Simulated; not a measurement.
# Is the response still linear at 0.25 V/Å? BiBr3 bilayer, AB

The dipole of a slab grows in proportion to a weak field along its normal. Does the weak-field slope carry to a strong field?

How it was computed: unnamed code, plane waves with PAW datasets (the program's set soft_2), PBE-D3(BJ); atoms held at their relaxed places, 18 Å of vacuum, dipole correction, cell area 44.37 Å², 12×12 k-points, smearing 0.05 eV. Without field the slab has a gap of 2.86 eV.

| run | field (V/Å) | dipole (e·Å) |
| --- | --- | --- |
| run 1 | −0.03 | −0.07165 |
| run 2 | 0.00 | 0.00000 |
| run 3 | 0.03 | 0.07165 |
| run 4 | 0.25 | ? |

**Question.** What value belongs in the row marked “?”, and how far can the other rows tell?

A least-squares line through the 3 rows shown has slope 2.388333 and intercept 0.000000; no row lies more than 0.00001 e·Å off it. A perfect conductor with that slope would be 180.95 × 2.38833 / 44.37 = 9.74 Å thick. At 0.25 it gives 2.388333 × 0.25 + 0.000000 = 0.59708 e·Å, beyond the rows fitted. Rounding and scatter of the rows alone allow about ±0.00004 e·Å there.

The run itself gives 0.59723 e·Å: a miss of +0.00015 e·Å. That is under 1 % of the induced dipole, so the response is still linear.

**Limits.** Ions are held, so this is the electronic response. Of the series that stay linear within 1 %, this collection keeps about one in seven, and it keeps all that bend. Spin-orbit coupling is left out, which changes the bands of elements this heavy.

Wall times in the study that this comes from, which may hold more runs than are used here (PBE-D3(BJ), BiBr3, 16 atoms, cutoff 420 eV), all on 4 threads of Arm Neoverse V1, shared host:

| run | k-mesh | runs | wall time |
| --- | --- | --- | --- |
| cell relaxation | 6×6×1 | 1 | 5 min |
| SCF, bands and DOS | 12×12×1 | 2 | 4.3 to 4.5 min each |
| SCF and bands | 12×12×1 | 4 | 3.9 to 4 min each |
| relaxation of atoms | 6×6×1 | 2 | 2.3 min each |
